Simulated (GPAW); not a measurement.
Consider Ge (diamond-type (Si)1-x(Ge)x, x = 1, Fd-3m).

```xyz
16
Lattice="0.0000 5.6580 5.6580 5.6580 0.0000 5.6580 5.6580 5.6580 0.0000" Properties=species:S:1:pos:R:3 pbc="T T T"
Ge    0.0000    0.0000    0.0000
Ge    1.4145    1.4145    1.4145
Ge    2.8290    2.8290    0.0000
Ge    4.2435    4.2435    1.4145
Ge    2.8290    0.0000    2.8290
Ge    4.2435    1.4145    4.2435
Ge    5.6580    2.8290    2.8290
Ge    7.0725    4.2435    4.2435
Ge    0.0000    2.8290    2.8290
Ge    1.4145    4.2435    4.2435
Ge    2.8290    5.6580    2.8290
Ge    4.2435    7.0725    4.2435
Ge    2.8290    2.8290    5.6580
Ge    4.2435    4.2435    7.0725
Ge    5.6580    5.6580    5.6580
Ge    7.0725    7.0725    7.0725
```

Absorber: atom 1, with 4 Ge at 2.45 Å (tetrahedral). Method: GPAW, PBE, excited-electron core hole (neutral cell), 16-atom cell with 8.0 Å between holes, 4×4×4 k points, dipole transitions, Gaussian full width 1.96 eV up to 4 eV, rising linearly to 3.5 eV at 25 eV.

Q: Predict the near-edge structure at the Ge K edge.

Main maxima up to 25 eV above the zero (height): 3.2 eV (1.63), 9.8 eV (1.12) and 17.4 eV (0.81). A K edge sees empty p states on the absorber. 

The Ge K spectrum (energy from the lowest empty level; intensity scaled to a mean of 1 over the first 20 eV):

```
E (eV)  intensity
 -2.00       0.02
 -1.25       0.12
 -0.50       0.46
  0.25       0.93
  1.00       1.22
  1.75       1.33
  2.50       1.50
  3.25       1.62
  4.00       1.45
  4.75       1.17
  5.50       1.09
  6.25       1.09
  7.00       1.02
  7.75       0.99
  8.50       1.05
  9.25       1.11
 10.00       1.12
 10.75       1.08
 11.50       0.99
 12.25       0.87
 13.00       0.76
 13.75       0.67
 14.50       0.62
 15.25       0.62
 16.00       0.69
 16.75       0.77
 17.50       0.81
 18.25       0.78
 19.00       0.76
 19.75       0.76
 20.50       0.80
 21.25       0.81
 22.00       0.80
 22.75       0.80
 23.50       0.83
 24.25       0.89
 25.00       0.95
 25.75       0.97
```

The script folds with a Gaussian, whereas the core hole's own line is a Lorentzian, so the onset is too steep and the first peak too high. The unit cell's mesh shows no gap over 0.35 eV. That is right for a metallic compound; for a small-gap or correlated insulator it would be the fault of the functional or of the assumed magnetic order, and the hole would be screened too well.

Measured cost of the runs behind these results (GPAW, PBE, Ge, 16 atoms, cutoff 400 eV), all on 4 MPI ranks of Arm Neoverse V2, shared host:

| run | k-mesh | spectrum's k-mesh | empty bands | core hole | wall time |
| --- | --- | --- | --- | --- | --- |
| SCF | 4×4×4 | – | – | – | 17 s |
| core-level spectrum | 3×3×3 | 4×4×4 | 185 | XCH | 78 s |

[Banner, clock and machine lines of the logs are left out without a mark of their own.]

[Logs are printed without paths, hosts, clocks, repeated set-up lines and the standing remarks that a program may print on its own settings, such as how far it seeks lower states.]

[Hosts, paths, dates, database ids (printed as entryN), source tags and the programs' standing remarks are cut or masked in the printed files.]

[Lists of maxima count a maximum above −3 eV only where it reaches 4 % of the highest in the window and stands out from its surroundings by 2 % of it (1.5 % where it reaches 55 %); shoulders and weaker maxima are passed over, and of the rest the first, up to two pre-edge ones and the few strongest are named.]
